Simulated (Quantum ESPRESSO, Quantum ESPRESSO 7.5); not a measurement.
# 1T-ZrS2, 1 layer: a series in biaxial strain

Wanted: a table for 1T-ZrS2, 1 layer against biaxial strain, and what can be fitted to it.

Program: Quantum ESPRESSO 7.5. Level of theory: plane-wave DFT, PBE, GBRV ultrasoft pseudopotentials. Results are calculated unless marked as measured.

## 1. The starting structure

The cell holds 3 atoms: 2 S and 1 Zr. Its edges and angles: a = 3.680 Å, b = 3.680 Å, c = 18.151 Å, α = 90.0°, β = 90.0°, γ = 120.0°. It derives from ZrS2. Vacuum lies along c.

Set-up: Cell and atoms are first relaxed; each strained cell is then held and the atoms relax in it. A periodic run with 15 Å of vacuum in the starting cell gives the vacuum levels, and bands follow along a path.

Members -2, -1, 0, 1 and 2 took the same steps and show in the table alone.

## 2. Variable-cell relaxation of the reference

What the set-up leaves free in this member is relaxed.

File ref.relax.in:

```
&control
  prefix = 'ref.relax'
  outdir = './out'
  pseudo_dir = './pseudo'
  nstep = 80
  forc_conv_thr = 0.0004
  calculation = 'vc-relax'
  etot_conv_thr = 1e-06
/
&system
  ibrav = 0
  nat = 3
  ntyp = 2
  ecutwfc = 50
  ecutrho = 250
  occupations = 'smearing'
  smearing = 'fd'
  degauss = 0.004
/
&electrons
  conv_thr = 1e-09
  mixing_beta = 0.4
  electron_maxstep = 120
  mixing_mode = 'plain'
/
&ions
/
&cell
  cell_dofree = '2Dxy'
  press_conv_thr = 0.3
/
ATOMIC_SPECIES
  S   32.0600  s_pbe_v1.4.uspp.F.UPF
  Zr  91.2240  zr_pbe_v1.uspp.F.UPF
CELL_PARAMETERS angstrom
  3.68000000000000 0.00000000000000 0.00000000000000
  -1.84000000000000 3.18697348592673 0.00000000000000
  0.00000000000000 0.00000000000000 18.15080413016529
ATOMIC_POSITIONS crystal
  S   0.666666666700 0.333333333300 0.413204833583
  Zr  0.000000000000 0.000000000000 0.500000000000
  S   0.333333333300 0.666666666700 0.586795166417
K_POINTS automatic
  12 12 1 0 0 0
```

Run with:

```console
$ OMP_NUM_THREADS=1 mpirun -n 4 pw.x -nk 4 -in ref.relax.in > ref.relax.out
```

Output:

```text
Program PWSCF v.7.5 starts
[citation notice left out]

     Parallel version (MPI & OpenMP), running on       4 processor cores
     Number of MPI processes:                 4
     Threads/MPI process:                     1

     MPI processes distributed on     1 nodes
[...]
Current dimensions of program PWSCF are:
     Max number of different atomic species (ntypx) = 10
     Max number of k-points (npk) =  40000
     Max angular momentum in pseudopotentials (lmaxx) =  4
     Message from routine setup:
     using ibrav=0 with symmetry is DISCOURAGED, use correct ibrav instead

     K-points division:     npool     =       4
     Subspace diagonalization in iterative solution of the eigenvalue problem:
     a serial algorithm will be used

     G-vector sticks info
     --------------------
     sticks:   dense  smooth     PW     G-vecs:    dense   smooth      PW
     Sum         847     673    199                96047    68759   11045

     Using Slab Decomposition

     bravais-lattice index     =            0
     lattice parameter (alat)  =       6.9542  a.u.
     unit-cell volume          =    1436.5434 (a.u.)^3
     number of atoms/cell      =            3
     number of atomic types    =            2
     number of electrons       =        24.00
     number of Kohn-Sham states=           16
     kinetic-energy cutoff     =      50.0000  Ry
     charge density cutoff     =     250.0000  Ry
     scf convergence threshold =      1.0E-09
     mixing beta               =       0.4000
     number of iterations used =            8  plain     mixing
     energy convergence thresh.=      1.0E-06
     force convergence thresh. =      4.0E-04
     press convergence thresh. =      3.0E-01
     Exchange-correlation= SLA  PW   PBE  PBE
                           (   1   4   3   4   0   0   0)
     nstep                     =           80

     celldm(1)=   6.954192  celldm(2)=   0.000000  celldm(3)=   0.000000
     celldm(4)=   0.000000  celldm(5)=   0.000000  celldm(6)=   0.000000

     crystal axes: (cart. coord. in units of alat)
               a(1) = (   1.000000   0.000000   0.000000 )
               a(2) = (  -0.500000   0.866025   0.000000 )
               a(3) = (   0.000000   0.000000   4.932284 )

     reciprocal axes: (cart. coord. in units 2 pi/alat)
               b(1) = (  1.000000  0.577350 -0.000000 )
               b(2) = (  0.000000  1.154701  0.000000 )
               b(3) = (  0.000000 -0.000000  0.202746 )

     PseudoPot. # 1 for S  read from file:
     ./pseudo/s_pbe_v1.4.uspp.F.UPF
     Pseudo is Ultrasoft + core correction, Zval =  6.0
     Generated by new atomic code, or converted to UPF format
     Using radial grid of  907 points,  6 beta functions with:
                l(1) =   0
                l(2) =   0
                l(3) =   1
                l(4) =   1
                l(5) =   2
                l(6) =   2
     Q(r) pseudized with  8 coefficients,  rinner =    1.300   1.300   1.300
                                                       1.300   1.300

     PseudoPot. # 2 for Zr read from file:
     ./pseudo/zr_pbe_v1.uspp.F.UPF
     Pseudo is Ultrasoft + core correction, Zval = 12.0
     Generated by new atomic code, or converted to UPF format
     Using radial grid of  887 points,  6 beta functions with:
                l(1) =   0
                l(2) =   0
                l(3) =   1
                l(4) =   1
                l(5) =   2
                l(6) =   2
     Q(r) pseudized with  6 coefficients,  rinner =    1.200   1.200   1.200
                                                       1.200   1.200

     atomic species   valence    mass     pseudopotential
     S                 6.00    32.06000     S ( 1.00)
     Zr               12.00    91.22400     Zr( 1.00)

     12 Sym. Ops., with inversion, found

   Cartesian axes

     site n.     atom                  positions (alat units)
         1        S      tau(   1) = (   0.5000000   0.2886751   2.0380435  )
         2        Zr     tau(   2) = (   0.0000000   0.0000000   2.4661419  )
         3        S      tau(   3) = (  -0.0000000   0.5773503   2.8942403  )

     number of k points=    19  Fermi-Dirac smearing, width (Ry)=  0.0040
                       cart. coord. in units 2pi/alat
        k(    1) = (   0.0000000   0.0000000   0.0000000), wk =   0.0138889
        k(    2) = (   0.0000000   0.0962250   0.0000000), wk =   0.0833333
        k(    3) = (   0.0000000   0.1924501   0.0000000), wk =   0.0833333
        k(    4) = (   0.0000000   0.2886751   0.0000000), wk =   0.0833333
        k(    5) = (   0.0000000   0.3849002   0.0000000), wk =   0.0833333
        k(    6) = (   0.0000000   0.4811252   0.0000000), wk =   0.0833333
        k(    7) = (   0.0000000  -0.5773503   0.0000000), wk =   0.0416667
        k(    8) = (   0.0833333   0.1443376   0.0000000), wk =   0.0833333
        k(    9) = (   0.0833333   0.2405626   0.0000000), wk =   0.1666667
        k(   10) = (   0.0833333   0.3367877   0.0000000), wk =   0.1666667
[...]
k(   19) = (   0.3333333   0.5773503   0.0000000), wk =   0.0277778

     Dense  grid:    96047 G-vectors     FFT dimensions: (  36,  36, 180)

     Smooth grid:    68759 G-vectors     FFT dimensions: (  32,  32, 160)

     Estimated max dynamical RAM per process >     157.58 MB

     Estimated total dynamical RAM >     559.97 MB

     Check: negative core charge=   -0.000001

     Initial potential from superposition of free atoms

     starting charge      23.9978, renormalised to      24.0000

     negative rho (up, down):  6.003E-02 0.000E+00
     Starting wfcs are   21 randomized atomic wfcs

     total cpu time spent up to now is        3.0 secs

     per-process dynamical memory:    77.0 Mb

     Self-consistent Calculation

     iteration #  1     ecut=    50.00 Ry     beta= 0.40
     Davidson diagonalization with overlap
     ethr =  1.00E-02,  avg # of iterations =  2.4

     Threshold (ethr) on eigenvalues was too large:
     Diagonalizing with lowered threshold

     Davidson diagonalization with overlap
     ethr =  9.91E-04,  avg # of iterations =  1.5

     negative rho (up, down):  6.107E-02 0.000E+00

     total cpu time spent up to now is        5.0 secs

     total energy              =    -147.62741339 Ry
     estimated scf accuracy    <       0.23336409 Ry

     iteration #  2     ecut=    50.00 Ry     beta= 0.40
[...]
negative rho (up, down):  6.151E-02 0.000E+00

[...]
total energy              =    -147.65986734 Ry
[...]
k = 0.0000 0.0000 0.0000 (  8615 PWs)   bands (ev):

   -51.0746 -29.1287 -28.9815 -28.9815 -14.5223 -13.3775  -5.8254  -4.7770
    -4.7770  -2.9619  -2.1778  -2.1778  -0.4820  -0.4820   0.4632   3.0599

          k = 0.0000 0.0961 0.0000 (  8571 PWs)   bands (ev):

   -51.0734 -29.1250 -28.9986 -28.9852 -14.4529 -13.3886  -5.7391  -4.9177
    -4.7343  -2.8046  -2.6305  -2.3752  -0.4106  -0.2401   0.5598   2.6985

          k = 0.0000 0.1922 0.0000 (  8557 PWs)   bands (ev):

   -51.0702 -29.1152 -29.0447 -28.9951 -14.2602 -13.4174  -5.5090  -5.1581
    -4.6288  -3.5369  -2.7344  -2.5616  -0.4587   0.2346   0.8059   2.3152

          k = 0.0000 0.2883 0.0000 (  8570 PWs)   bands (ev):

   -51.0658 -29.1102 -29.0983 -29.0087 -13.9943 -13.4451  -5.4451  -5.1118
    -4.5253  -4.3698  -3.0126  -2.5889  -0.6332   0.6656   1.0688   2.3981

          k = 0.0000 0.3845 0.0000 (  8574 PWs)   bands (ev):

   -51.0613 -29.1691 -29.0871 -29.0222 -13.7682 -13.4114  -5.7325  -5.0961
    -4.4930  -4.4762  -3.1245  -2.9093  -0.8066   0.9584   1.2780   2.9841

          k = 0.0000 0.4806 0.0000 (  8598 PWs)   bands (ev):

   -51.0581 -29.2134 -29.0771 -29.0321 -13.7002 -13.2704  -6.1607  -4.9971
    -4.5202  -4.2937  -3.2215  -3.1192  -0.9270   1.1308   1.4216   3.3330

[...]
the Fermi energy is    -1.6033 ev

!    total energy              =    -147.69375310 Ry
     estimated scf accuracy    <          1.7E-12 Ry
     smearing contrib. (-TS)   =      -0.00000008 Ry
     internal energy E=F+TS    =    -147.69375302 Ry

     The total energy is F=E-TS. E is the sum of the following terms:
     one-electron contribution =    -621.67297773 Ry
     hartree contribution      =     311.05474126 Ry
     xc contribution           =     -34.65450076 Ry
     ewald contribution        =     197.57898421 Ry

     convergence has been achieved in   7 iterations

     negative rho (up, down):  6.281E-02 0.000E+00

     Forces acting on atoms (cartesian axes, Ry/au):

     atom    1 type  1   force =    -0.00000000    0.00000000   -0.00009899
     atom    2 type  2   force =    -0.00000000   -0.00000000    0.00000000
     atom    3 type  1   force =     0.00000000   -0.00000000    0.00009899

     Total force =     0.000140     Total SCF correction =     0.000003

     Computing stress (Cartesian axis) and pressure

     negative rho (up, down):  6.281E-02 0.000E+00
          total   stress  (Ry/bohr**3)                   (kbar)     P=        0.03
   0.00000011   0.00000000   0.00000000            0.02        0.00        0.00
   0.00000000   0.00000011   0.00000000            0.00        0.02        0.00
  -0.00000000  -0.00000000   0.00000030           -0.00       -0.00        0.04

     Energy error            =      2.9E-07 Ry
     Gradient error          =      9.9E-05 Ry/Bohr
     Cell gradient error     =      1.6E-02 kbar

     bfgs converged in  11 scf cycles and  10 bfgs steps
     (criteria: energy <  1.0E-06 Ry, force <  4.0E-04 Ry/Bohr, cell <  3.0E-01 kbar)

     End of BFGS Geometry Optimization

     Final enthalpy           =    -147.6937531005 Ry

     File ./out/ref.relax.bfgs deleted, as requested
Begin final coordinates
     new unit-cell volume =   1439.84635 a.u.^3 (   213.36322 Ang^3 )
     density =      1.20899 g/cm^3

CELL_PARAMETERS (angstrom)
   3.684228204  -0.000000000   0.000000000
  -1.842114102   3.190635218   0.000000000
   0.000000000   0.000000000  18.150804130

ATOMIC_POSITIONS (crystal)
S                0.6666666667        0.3333333333        0.4202466070
Zr              -0.0000000000       -0.0000000000        0.5000000000
S                0.3333333333        0.6666666667        0.5797533930
End final coordinates

[...]
Final scf calculation at the relaxed structure.
     The G-vectors are recalculated for the final unit cell
     Results may differ from those at the preceding step.

     G-vector sticks info
     --------------------
     sticks:   dense  smooth     PW     G-vecs:    dense   smooth      PW
     Sum         847     673    199                96251    68975   11069

     Using Slab Decomposition

     bravais-lattice index     =            0
     lattice parameter (alat)  =       6.9542  a.u.
     unit-cell volume          =    1439.8463 (a.u.)^3
     number of atoms/cell      =            3
     number of atomic types    =            2
     number of electrons       =        24.00
     number of Kohn-Sham states=           16
     kinetic-energy cutoff     =      50.0000  Ry
     charge density cutoff     =     250.0000  Ry
     scf convergence threshold =      1.0E-11
     mixing beta               =       0.4000
     number of iterations used =            8  plain     mixing
     press convergence thresh. =      3.0E-01
     Exchange-correlation= SLA  PW   PBE  PBE
                           (   1   4   3   4   0   0   0)

     celldm(1)=   6.954192  celldm(2)=   0.000000  celldm(3)=   0.000000
     celldm(4)=   0.000000  celldm(5)=   0.000000  celldm(6)=   0.000000

     crystal axes: (cart. coord. in units of alat)
               a(1) = (   1.001149  -0.000000   0.000000 )
               a(2) = (  -0.500574   0.867020   0.000000 )
               a(3) = (   0.000000   0.000000   4.932284 )

     reciprocal axes: (cart. coord. in units 2 pi/alat)
               b(1) = (  0.998852  0.576688 -0.000000 )
               b(2) = (  0.000000  1.153375 -0.000000 )
               b(3) = ( -0.000000 -0.000000  0.202746 )

     PseudoPot. # 1 for S  read from file:
     ./pseudo/s_pbe_v1.4.uspp.F.UPF
     Pseudo is Ultrasoft + core correction, Zval =  6.0
     Generated by new atomic code, or converted to UPF format
     Using radial grid of  907 points,  6 beta functions with:
                l(1) =   0
                l(2) =   0
                l(3) =   1
                l(4) =   1
                l(5) =   2
                l(6) =   2
     Q(r) pseudized with  8 coefficients,  rinner =    1.300   1.300   1.300
                                                       1.300   1.300

     PseudoPot. # 2 for Zr read from file:
     ./pseudo/zr_pbe_v1.uspp.F.UPF
     Pseudo is Ultrasoft + core correction, Zval = 12.0
     Generated by new atomic code, or converted to UPF format
     Using radial grid of  887 points,  6 beta functions with:
                l(1) =   0
                l(2) =   0
                l(3) =   1
                l(4) =   1
                l(5) =   2
                l(6) =   2
     Q(r) pseudized with  6 coefficients,  rinner =    1.200   1.200   1.200
                                                       1.200   1.200

     atomic species   valence    mass     pseudopotential
     S                 6.00    32.06000     S ( 1.00)
     Zr               12.00    91.22400     Zr( 1.00)

     12 Sym. Ops., with inversion, found

   Cartesian axes

     site n.     atom                  positions (alat units)
         1        S      tau(   1) = (   0.5005745   0.2890068   2.0727755  )
         2        Zr     tau(   2) = (  -0.0000000  -0.0000000   2.4661419  )
         3        S      tau(   3) = (  -0.0000000   0.5780136   2.8595082  )

     number of k points=    19  Fermi-Dirac smearing, width (Ry)=  0.0040
                       cart. coord. in units 2pi/alat
        k(    1) = (   0.0000000   0.0000000   0.0000000), wk =   0.0138889
        k(    2) = (   0.0000000   0.0961146   0.0000000), wk =   0.0833333
        k(    3) = (   0.0000000   0.1922292   0.0000000), wk =   0.0833333
        k(    4) = (   0.0000000   0.2883438   0.0000000), wk =   0.0833333
        k(    5) = (   0.0000000   0.3844584   0.0000000), wk =   0.0833333
        k(    6) = (   0.0000000   0.4805731   0.0000000), wk =   0.0833333
        k(    7) = (  -0.0000000  -0.5766877   0.0000000), wk =   0.0416667
        k(    8) = (   0.0832377   0.1441719   0.0000000), wk =   0.0833333
        k(    9) = (   0.0832377   0.2402865   0.0000000), wk =   0.1666667
        k(   10) = (   0.0832377   0.3364011   0.0000000), wk =   0.1666667
[...]
k(   18) =
```

Run time: 2.8 min. Hardware: 4 MPI ranks of Intel Xeon Platinum 8488C (Sapphire Rapids), shared host; peak memory 0.73 GiB.

Relaxation path:

```tsv
step	energy less that of the first step (eV)	largest force (eV/Å)	volume (Å³)
1	0.0000	1.2874	212.87
2	-0.0684	0.9972	211.85
3	-0.1218	0.6640	210.82
4	-0.1583	0.1419	209.54
5	-0.1601	0.0329	209.58
6	-0.1613	0.0050	209.98
7	-0.1625	0.0230	210.55
8	-0.1640	0.0294	211.42
9	-0.1653	0.0213	212.72
10	-0.1655	0.0071	213.35
11	-0.1655	0.0025	213.36
12	-0.1655	0.0025	213.36
```

```tsv
cell as run	before	after	change
a (Å)	3.680	3.684	+0.1 %
b (Å)	3.680	3.684	+0.1 %
```

The atoms that moved most (Å, along periodic axes as changes of fractional coordinates times the final cell, across vacuum about the mean position):

```tsv
atom	dx	dy	dz	length
S3	0.000	0.000	-0.128	0.128
S1	0.000	0.000	0.128	0.128
```

Final coordinates:

```xyz
3
Lattice="3.6842 0.0000 0.0000 -1.8421 3.1906 0.0000 0.0000 0.0000 18.1508" Properties=species:S:1:pos:R:3
S     1.8421    1.0635    7.6278
Zr    0.0000    0.0000    9.0754
S     0.0000    2.1271   10.5230
```

 The last row is no step: it is a fresh SCF in the final cell with a new plane-wave basis, -0 meV from the row before.

Read from the output:

- free energy: -2009.4759 eV
- Fermi energy: -1.603 eV

(Continued in part 2 of 6.)

[Logs are printed without paths, hosts, clocks, repeated set-up lines and the standing remarks that a program may print on its own settings, such as how far it seeks lower states.]

[Hosts, paths, dates, database ids (printed as entryN), source tags and the programs' standing remarks are cut or masked in the printed files.]

[Maps of the electrostatic potential energy from the unnamed code leave out the sawtooth potential of an applied field or a dipole correction, so their vacuum need not be flat; planar profiles and work functions include it.]
